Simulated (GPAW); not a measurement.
Two runs on MgI2 (1T monolayer).

The cell holds 3 atoms: 1 Mg and 2 I. Its edges and angles: a = 4.070 Å, b = 4.070 Å, c = 14.300 Å, α = 90.0°, β = 90.0°, γ = 120.0°. Vacuum lies along c.

```xyz
3
Lattice="4.0697 0.0000 0.0000 -2.0349 3.5245 0.0000 0.0000 0.0000 14.3000" Properties=species:S:1:pos:R:3
Mg    0.0000    0.0000    7.1500
I     0.0000    2.3496    8.8037
I     2.0349    1.1748    5.4963
```

The structure was relaxed with LDA. The runs that relaxed it are not among those shown. Spin-orbit coupling is left out unless a run names it.

The first (GPAW, one-shot HSE06 on LDA, PAW, 6×6×1 mesh, static) moved the gap on the mesh from 3.55 eV to 4.59 eV.

Question: What gap does the second give (GPAW, one-shot Hartree-Fock on LDA, PAW, 6×6×1 mesh, static)?

10.24 eV, that is +5.66 eV from the first. Without screening, exchange opens the gap far too much.

Wall times in the study that this comes from, which may hold more runs than are used here (GPAW, MgI2, 3 atoms, cutoff 450 eV), all on 8 MPI ranks of Arm Neoverse V1, shared host:

| run | level | k-mesh | wall time |
| --- | --- | --- | --- |
| SCF | LDA | 9×9×1 | 15 s |
| hybrid levels | HSE06 on LDA | 6×6×1 | 7.7 s |
| hybrid levels | Hartree-Fock on LDA | 6×6×1 | 7.8 s |

Each time is that of one step. Some steps read the files of earlier runs, which need not all be listed here.

[Paths, hosts, dates, memory and timing lines, banners, echoed tables and standing remarks are left out of the program output.]

[Logs are printed without paths, hosts, clocks, repeated set-up lines and the standing remarks that a program may print on its own settings, such as how far it seeks lower states.]

[Runs of the session that timed out or met a known fault of the program may be left out.]

[Hosts, paths, dates, database ids (printed as entryN), source tags and the programs' standing remarks are cut or masked in the printed files.]
